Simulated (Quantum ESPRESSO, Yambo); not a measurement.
# A GW chain in Yambo: InSe (GaSe-type monolayer), part 2 of 2

Aim: the G0W0 gap of InSe (GaSe-type monolayer) on PBE, step by step.

Quantum ESPRESSO 7.5 and Yambo 5.3.0; PBE and many-body steps on it, plane waves. Known limits of the many-body steps: not at the basis limit; no spin-orbit coupling.

So far. Step 2 (Ground state): The gap is indirect, with the least direct gap 0.06 eV higher. Step 3 (Empty states on the mesh, 6×6×1 mesh, 123 bands): On this mesh the gap is 1.392 eV.

## (4) Conversion and set-up

This step: Yambo 5.3.0; conversion and set-up on PBE, plane waves, norm-conserving pseudopotentials.

The states are converted to the many-body program's format and the q mesh is built.

On the command line:

```sh
$ (cd o/x.save; p2y > p2y.log; mv SAVE ../..); yambo > setup.log
```

The program printed:

```text
 Yambo, version 5.3.0

 [02] CORE Variables Setup
 =========================

  [02.01] Unit cells
  ==================

  Cell kind             :  HCP
  Atoms in the cell     :  In  Se
  number of In atoms    :  2
  number of Se atoms    :  2

  List of atomic masses
  Mass of In    :  114.8200
  Mass of Se    :  78.97100

  List of atomic coordinates    : [cc]
  In1       : -0.32328E-09   4.4603       20.622      order 1
  In2       : -0.32328E-09   4.4603       15.283      order 2
  Se1       :   3.86274   2.23015  23.02802  order 3
  Se2       :   3.86274   2.23015  12.87678  order 4

  Alat factors          :   7.72547   6.69045  35.90480 [a.u.]
  Direct lattice volume :   1855.81    [a.u.]
  Direct lattice vectors:  A[ 1 ]  A[ 2 ]  A[ 3 ]
   A[ 1 ]:  1.000000 -0.000000  0.000000  [iru]
   7.725470 -0.000000  0.000000  [cc]
   A[ 2 ]: -0.500000  1.000000  0.000000  [iru]
  -3.862735  6.690454  0.000000  [cc]
   A[ 3 ]:  0.000000  0.000000  1.000000  [iru]
    0.00000   0.00000  35.90480  [cc]

  Recip. lattice volume :  0.133662 [a.u.]
  Recip. lattice vectors:  B[ 1 ]  B[ 2 ]  B[ 3 ]
   B[ 1 ]:  1.000000  0.500000  0.000000  [iku]
   0.813308  0.469563 -0.000000  [cc]
   B[ 2 ]:  0.000000  1.000000  0.000000  [iku]
   0.000000  0.939127 -0.000000  [cc]
   B[ 3 ]:  0.000000  0.000000  1.000000  [iku]
  -0.000000 -0.000000  0.174996  [cc]

  [02.02] Symmetries
  ==================

  Inversion symmetry    : yes
  Spatial inversion     : no
  Inversion index       :  13
  K-space Time-reversal : yes
  Magnetic symmetries   : no
  Time-reversal derived K-space symmetries:  13  24
  Group table correct   : yes
  Symmetries units      :  [cc]

   [S  1]:   1.0000       0.0000       0.0000     -0.71366E-16   1.0000       0.0000       0.0000       0.0000       1.0000
   [S  2]:  -1.0000       0.0000       0.0000      0.28245E-10   1.0000       0.0000       0.0000       0.0000      -1.0000
   [S  3]: -0.500000  0.866025  0.000000 -0.866025 -0.500000  0.000000  0.000000  0.000000  1.000000
[...]
[S  9]: -0.500000 -0.866025  0.000000  0.866025 -0.500000  0.000000  0.000000  0.000000 -1.000000
   [S 10]: -0.500000  0.866025  0.000000 -0.866025 -0.500000  0.000000  0.000000  0.000000 -1.000000
     [... 12 further rows ...]
   [S*23]: -0.500000 -0.866025 -0.000000 -0.866025  0.500000 -0.000000 -0.000000 -0.000000 -1.000000
   [S*24]: -0.500000  0.866025 -0.000000  0.866025  0.500000 -0.000000 -0.000000 -0.000000 -1.000000

  [02.03] Reciprocal space
  ========================

  nG shells         :   8121
  nG charge         :  265847
  nG WFs            :   38683
  nC WFs            :   33321
  G-vecs. in first 80 shells:  [ Number ]
     1    3    5    7    9   11   17   29   41
    43   55   67   69   81   83   95  107  109
   115  127  139  151  163  165  177  189  201
[...]
789   801   825   849   861   863   875   899
  ...
[...]
K/Q-points units:
  rlu = crystal or reduced units; cc = cartesian coordinates; iku = interal k-units

  K [1]          [rlu]:  0.000000  0.000000  0.000000
         WF components:   33321
  K [2]          [rlu]:  0.000000  0.166667  0.000000
         WF components:   33308
  K [3]          [rlu]:  0.000000  0.333333  0.000000
         WF components:   33214
  K [4]          [rlu]:  0.000000 -0.500000  0.000000
         WF components:   33210
  K [5]          [rlu]:  0.166667  0.166667  0.000000
         WF components:   33279
  K [6]          [rlu]:  0.166667  0.333333  0.000000
         WF components:   33200
  K [7]          [rlu]:  0.333333  0.333333  0.000000
         WF components:   33288

  [02.05] Energies & Occupations
  ==============================

  [X] === General ===
  [X] Electronic Temperature                        :  0.000000  0.000000 [eV K]
  [X] Bosonic    Temperature                        :  0.000000  0.000000 [eV K]
  [X] Finite Temperature mode                       : no
  [X] El. density                                   :  0.32727E+24 [cm-3]
  [X] Fermi Level                                   :  0.099046 [eV]

  [X] === Gaps and Widths ===
  [X] Conduction Band Min                           :  1.391946 [eV]
  [X] Valence Band Max                              :  0.000000 [eV]
  [X] Filled Bands                                  :   45
  [X] Empty Bands                                   :   46  123
  [X] Direct Gap                                    :  1.457287 [eV]
  [X] Direct Gap localized at k                     :  1
  [X] Indirect Gap                                  :  1.391946 [eV]
  [X] Indirect Gap between kpts                     :  2  1
  [X] Last valence band width                       :  1.072219 [eV]
  [X] 1st conduction band width                     :  1.446376 [eV]

  E @ K [1]:  [eV]
  -207.0672 -207.0672 -146.5589 -146.5589 -146.5589 -146.5589 -146.5145 -146.5145
[...]
occ @ K [1]
[...]
E @ K [2]:  [eV]
[...]
occ @ K [2]
[...]
E @ K [3]:  [eV]
[...]
occ @ K [3]
[...]
E @ K [4]:  [eV]
[...]
occ @ K [4]
[...]
E @ K [5]:  [eV]
[...]
occ @ K [5]
[...]
E @ K [6]:  [eV]
[...]
occ @ K [6]
[...]
E @ K [7]:  [eV]
[...]
occ @ K [7]
[...]
0.000000  0.000000  0.000000  0.000000  0.000000  0.000000  0.000000  0.000000
   0.000000  0.000000  0.000000  0.000000  0.000000  0.000000  0.000000  0.000000

 [03] Transferred momenta grid and indexing
 ==========================================

 IBZ Q-points                                      :   7
 BZ  Q-points                                      :   36

 K/Q-points units:
 rlu = crystal or reduced units; cc = cartesian coordinates; iku = interal k-units

 Q [1]          [rlu]:  0.000000  0.000000  0.000000
 Q [2]          [rlu]: -0.13734E-16  0.16667       0.0000
 Q [3]          [rlu]: -0.27469E-16  0.33333       0.0000
 Q [4]          [rlu]:  0.41203E-16 -0.50000       0.0000
 Q [5]          [rlu]:  0.166667  0.166667  0.000000
 Q [6]          [rlu]:  0.166667  0.333333  0.000000
 Q [7]          [rlu]:  0.333333  0.333333  0.000000

  [03.01] X indexes
  =================

   [03.01.01] Sigma indexes
   ========================

 [06] Game Over & Game summary
```

## (5) Screening and self-energy, 6×6×1 mesh, 123 bands, screening to 88.4 eV

Now the one-shot GW correction: screening in the RPA, then the self-energy of the levels asked for.

This step: G0W0 on PBE, plane waves, norm-conserving pseudopotentials.

gw1.in

```
HF_and_locXC
gw0
dyson
ppa
em1d
rim_cut
rim_w
RandQpts= 3000000
RandGvec= 100 RL
CUTGeo= "slab z"
RandGvecW= 9 RL
EXXRLvcs= 104 Ry
VXCRLvcs= 416 Ry
Chimod= "HARTREE"
% BndsRnXp
 1 | 123 |
%
NGsBlkXp= 6.5 Ry
% LongDrXp
 1 | 1 | 0 |
%
% GbndRnge
 1 | 123 |
%
DysSolver= "n"
ExtendOut
PPAPntXp= 27.21138 eV
% QPkrange
 2 | 2 | 44 | 47 |
 1 | 1 | 44 | 47 |
%
```

On the command line:

```sh
$ OMP_NUM_THREADS=2 mpirun -n 2 yambo -F gw1.in -J gw1 -C gw1 > gw1.log
```

The program printed:

```text
 Yambo, version 5.3.0

 [02] CORE Variables Setup
 =========================

  [... cell, symmetries and grids as in the set-up ...]

  [02.05] Energies & Occupations
  ==============================

  [X] === General ===
  [X] Electronic Temperature                        :  0.000000  0.000000 [eV K]
  [X] Bosonic    Temperature                        :  0.000000  0.000000 [eV K]
  [X] Finite Temperature mode                       : no
  [X] El. density                                   :  0.32727E+24 [cm-3]
  [X] Fermi Level                                   :  0.099046 [eV]

  [X] === Gaps and Widths ===
  [X] Conduction Band Min                           :  1.391946 [eV]
  [X] Valence Band Max                              :  0.000000 [eV]
  [X] Filled Bands                                  :   45
  [X] Empty Bands                                   :   46  123
  [X] Direct Gap                                    :  1.457287 [eV]
  [X] Direct Gap localized at k                     :  1
  [X] Indirect Gap                                  :  1.391946 [eV]
  [X] Indirect Gap between kpts                     :  2  1
  [X] Last valence band width                       :  1.072219 [eV]
  [X] 1st conduction band width                     :  1.446376 [eV]

 [03] Transferred momenta grid and indexing
 ==========================================

 IBZ Q-points                                      :   7
 BZ  Q-points                                      :   36

 K/Q-points units:
 rlu = crystal or reduced units; cc = cartesian coordinates; iku = interal k-units

 Q [1]          [rlu]:  0.000000  0.000000  0.000000
 Q [2]          [rlu]: -0.13734E-16  0.16667       0.0000
 Q [3]          [rlu]: -0.27469E-16  0.33333       0.0000
 Q [4]          [rlu]:  0.41203E-16 -0.50000       0.0000
 Q [5]          [rlu]:  0.166667  0.166667  0.000000
 Q [6]          [rlu]:  0.166667  0.333333  0.000000
 Q [7]          [rlu]:  0.333333  0.333333  0.000000

 [04] Coloumb potential Random Integration (RIM)
 ===============================================

 Performing RIM of v_slab

  [04.01] RIM initialization
  ==========================

  * Diagonal components only detected *

  8 x (sBL volume)        :  0.029703 [a.u.]
  sBZ random points       :  3000000
  Points outside the sBZ  :  24001124
  RL volume               :  0.133662 [a.u.]
  Integrated volume       :  0.133655 [a.u.]

  [04.02] RIM integrals
  =====================

  Gamma point sphere radius             :  0.036752 [a.u.]
  Points outside the sphere             :  2398760
  [Int_sBZ(q=0) 1/q^2]*(Vol_sBZ)^(-1/3) =:  7.586785
                                 should be <:  7.795600

  Summary of Coulomb integrals for non-metallic bands |Q|[au] RIM/Bare

  Q [1] 0.100000E-4 0.973214 * Q [2] 0.156521 1.047902
  Q [5] 0.271103 1.037376 * Q [3] 0.313042 1.030855
  Q [6] 0.414116 1.019614 * Q [4] 0.469563 1.015297
  Q [7] 0.542205 1.011755
  Non-periodic chartesian directions : none
  Optical renormalization            :  35.90480 [au]
  Polarizability dimension           : length

 [05] Coloumb potential CutOffslab
 =================================

 Cut directionsZ
 Slab Cutoff:Z
 Symmetry test passed : yes

 [06] Dipoles
 ============

  [06.01] Setup: observables and procedures
  =========================================

  [WARNING] [x,Vnl] slows the Dipoles computation. To neglect it rename the ns.kb_pp file

 [07] Dynamic Dielectric Matrix (PPA)
 ====================================

 [WR./gw1//ndb.pp]---------------------------------------------------------------
  Brillouin Zone Q/K grids (IBZ/BZ)                :    7   36    7   36
  RL vectors                                       :   38697 [WF]
  Coulomb cutoff potential                         : slab z
  Electronic Temperature                           :  0.000000 [K]
  Bosonic    Temperature                           :  0.000000 [K]
  PPA    diel. fun.  energies                      : Perdew, Burke & Ernzerhof(X)+Perdew, Burke & Ernzerhof(C)
  wavefunctions                                    : Perdew, Burke & Ernzerhof(X)+Perdew, Burke & Ernzerhof(C)
  Global Gauge                                     : length
  X matrix size                                    :   407
  X band range                                     :    1  123
  X e/h energy range                               : -1.000000 -1.000000 [eV]
  X Time ordering                                  : R
  X Hxc Kernel                                     : HARTREE
  X Drude frequency                                :  0.000000  0.000000
  X poles                                          :  100.0000 [o/o]
  RL vectors in the sum                            :   38697
  [r,Vnl] included                                 : yes
  Field direction                                  :  0.707107E-5  0.707107E-5   0.00000
  BZ energy Double Grid                            : no
  BZ energy DbGd points                            : 0
  BZ Q point size factor                           : -1.000000
  X Optical Averaged directions                    : none

 [08] Local Exchange-Correlation + Non-Local Fock
 ================================================

 [VXC] Plane waves :  265847
 [EXS] Plane waves :   33345

 QP @ state[ 1 ] K range:  1  2
 QP @ state[ 1 ] b range:   44   47

 [xc] Functional : Perdew, Burke & Ernzerhof(X)+Perdew, Burke & Ernzerhof(C)
 [xc] LIBXC used to calculate xc functional
  PP Number of Atomic Species                      :  2
  NLCC RL compoments                               :  265847
  PP Number of Atomic Species                      :  2
  NLCC RL compoments                               :  265847

 [xc] E_xc :  -83.40820 [Ha]
      E_xc :  -166.8164 [Ry]

  Local XC kind (lXC) : Perdew, Burke & Ernzerhof(X)+Perdew, Burke & Ernzerhof(C)
  Non-Local XC kind (nlXC) : Hartree-Fock

  Corrections @ K [1] :  [eV]
 <44|nlXC|44> = -16.75955  0.36629E-17 <44|lXC|44> = -14.50830 -0.18882E-15
 <45|nlXC|45> = -14.45787 -0.11918E-17 <45|lXC|45> = -12.50036  0.000000
 <46|nlXC|46> = -9.127889 -0.49273E-17 <46|lXC|46> = -12.19306  0.94408E-16
 <47|nlXC|47> = -7.317004  0.23817E-18 <47|lXC|47> = -11.04276  0.000000

  Corrections @ K [2] :  [eV]
 <44|nlXC|44> = -16.58451 -0.97404E-17 <44|lXC|44> = -14.22590  0.18882E-15
 <45|nlXC|45> = -14.70090 -0.99646E-18 <45|lXC|45> = -12.75102  0.000000
 <46|nlXC|46> = -9.751114  0.13231E-17 <46|lXC|46> = -13.22551 -0.18882E-15
 <47|nlXC|47> = -6.725850  0.11052E-17 <47|lXC|47> = -10.66270  0.37763E-15

 [09] Dyson equation: Newton solver
 ==================================

  [09.01] RIM-W interpolation
  ===========================

  [WARNING] RIM-W works only for 2D semiconductors with slab cutoff
  Found compatible q grid: 2D
  q_min[ 1 ]:  0.16667      0.48422E-11   0.0000     [rlu]
   0.166667  0.083333  0.000000 [iku]
  q_min[ 2 ]:  0.13734E-16  0.16667       0.0000     [rlu]
   0.13734E-16  0.16667       0.0000     [iku]
  G-vectors :   9
  G-vectors loaded:   63
  Number of interpolated frequencies:  2

  Evaluating coefficients q = 0
  Evaluating coefficients q = 0

  [09.02] RIM-W integrals
  =======================

  8 x (sBL volume)        :  0.029703 [a.u.]
  sBZ random points       :  3000000
  Points outside the sBZ  :  24001124
  RL volume               :  0.133662 [a.u.]
  Integrated volume       :  0.133655 [a.u.]

  [09.03] RIM integrals
  =====================

  Comparison between head Wc = W - v averages: < Wc > [au] RIM-W/RIM

   < -Wc [Q = 1] > 0.274956E-1 0.324914E-4 * < -Wc [Q = 2] > 0.004409 0.004249
   < -Wc [Q = 3] > 0.828696E-3 0.814533E-3 * < -Wc [Q = 4] > 0.289015E-3 0.286168E-3
   < -Wc [Q = 5] > 0.001196 0.001173 * < -Wc [Q = 6] > 0.408870E-3 0.405265E-3
   < -Wc [Q = 7] > 0.199982E-3 0.199043E-3

  Comparison between head Wc = W - v averages: < Wc > [au] RIM-W/RIM

   < -Wc [G = 1,G`=0] > 0.274956E-1 0.324914E-4 * < -Wc [G = 2,G`=0] >-0.001768 0.000000
   < -Wc [G = 3,G`=0] >-0.001768 0.000000 * < -Wc [G = 4,G`=0] >-0.798131E-4  0.00000
   < -Wc [G = 5,G`=0] >-0.798131E-4  0.00000 * < -Wc [G = 6,G`=0] > 0.180376E-3  0.00000
   < -Wc [G = 7,G`=0] > 0.180376E-3  0.00000 * < -Wc [G = 8,G`=0] >-0.138792E-4  0.00000
   < -Wc [G = 9,G`=0] >-0.138792E-4  0.00000

 [10] G0W0 (W PPA)
 =================

 [  GW  ] Bands range     :    1  123
 [GW/PPA] G damping       :  0.100000 [eV]

 QP @ state[ 1 ] K range:  1  2
 QP @ state[ 1 ] b range:   44   47

  Sc/G bands                                       :    1  123
  Sc/G damping                                     :  0.100000 ev
  Sc bands terminator                              : no
  Sx RL components                                 :   33345

  QP @ state[ 1 ] K range                          :  1  2
  QP @ state[ 1 ] b range                          :   44   47
  GF energies kind                                 : Perdew, Burke & Ernzerhof(X)+Perdew, Burke & Ernzerhof(C)
  GF WF`s kind                                     : Perdew, Burke & Ernzerhof(X)+Perdew, Burke & Ernzerhof(C)
  Xs energies kind                                 : Perdew, Burke & Ernzerhof(X)+Perdew, Burke & Ernzerhof(C)
  Xs WF`s kind                                     : Perdew, Burke & Ernzerhof(X)+Perdew, Burke & Ernzerhof(C)

 [14] Game Over & Game summary
```

Numbers from this step:

```
G0W0 gap on the points computed              : 2.729 eV
starting gap on the mesh                     : 1.392 eV
k of the valence top                         : 0, 0.1667, 0
k of the conduction bottom                   : 0, 0, 0
least direct G0W0 gap on the computed points : 2.816 eV
Z at the valence top                         : 0.7724
Z at the conduction bottom                   : 0.7875
```

The gap on the mesh goes from 1.39 eV to 2.73 eV, a correction of +1.34 eV.

Limits: finite bands, cutoff and mesh; no spin-orbit coupling. v1 is the top filled band, c1 the lowest empty one. Levels before and after the correction, in eV, zero at the valence-band top of each column:

```
           conduction bottom  valence top
Kohn-Sham               1.39         0.00
     G0W0               2.73         0.00
```

```csv
,level,energy (eV)
Kohn-Sham,Γ v2,-0.524
Kohn-Sham,Γ v1,-0.065
Kohn-Sham,Γ c1,1.392
Kohn-Sham,Γ c2,2.607
Kohn-Sham,(0 0.167 0) v2,-0.782
Kohn-Sham,(0 0.167 0) v1,0.000
Kohn-Sham,(0 0.167 0) c1,2.303
Kohn-Sham,(0 0.167 0) c2,3.313
G0W0,Γ v2,-0.371
G0W0,Γ v1,-0.087
G0W0,Γ c1,2.729
G0W0,Γ c2,3.889
G0W0,(0 0.167 0) v2,-0.675
G0W0,(0 0.167 0) v1,0.000
G0W0,(0 0.167 0) c1,3.846
G0W0,(0 0.167 0) c2,4.610
```

## (6) Where the time went

Times are wall times on the hardware named with each run, good to a factor of about two.

| step | time | memory (GiB) |
| --- | --- | --- |
| ground state | 2.3 min | 1.7 |
| empty states on the mesh | 95 s | 1.9 |

## (7) Results

```json
{
 "PBE gap": "1.39 eV, indirect",
 "G0W0 gap on the mesh": "2.73 eV",
 "GW settings": "6×6×1 mesh, 123 bands, screening to 88.4 eV, Godby-Needs plasmon pole",
 "known limits": "not at the basis limit; no spin-orbit coupling"
}
```

**Reading.** G0W0 moves the gap on the mesh from 1.39 eV to 2.73 eV (+1.34 eV), with Z of 0.77 and 0.79 at the edges. Only 2 of the mesh's irreducible points were corrected, so a valley elsewhere could overtake. The dearest step here is «screening and self-energy». Against experiment, by G0W0@PBE: the direct gap of 2.82 eV lies −0.02 eV from the measured 2.84 ± 0.05 eV (exciton, 300 K, 2019). An exciton line or allowed optical edge lies below the quasiparticle gap by the binding energy; a forbidden edge can push the onset above it. The computed sheet is free-standing; a substrate or cover screens it further and lowers both gap and binding, while the exciton line moves little. The calculation has static nuclei and no excitons; a measured gap holds zero-point and thermal motion, which mostly lowers it. Bands and cutoff are finite, so the gap is not at the basis limit. The miss can reach some tenths of an eV and take either sign; the mesh is an error of its own. In the G0W0 run levels were corrected at 2 k points alone, so a gap called «on the mesh» is the least over those, and an edge elsewhere would be missed. The many-body steps are scalar-relativistic: spin-orbit coupling is not in them.

[Paths, hosts, dates, memory and timing lines, banners, echoed tables and standing remarks are left out of the program output.]

[Logs are printed without paths, hosts, clocks, repeated set-up lines and the standing remarks that a program may print on its own settings, such as how far it seeks lower states.]

[Runs of the session that timed out or met a known fault of the program may be left out.]

[Hosts, paths, dates, database ids (printed as entryN), source tags and the programs' standing remarks are cut or masked in the printed files.]
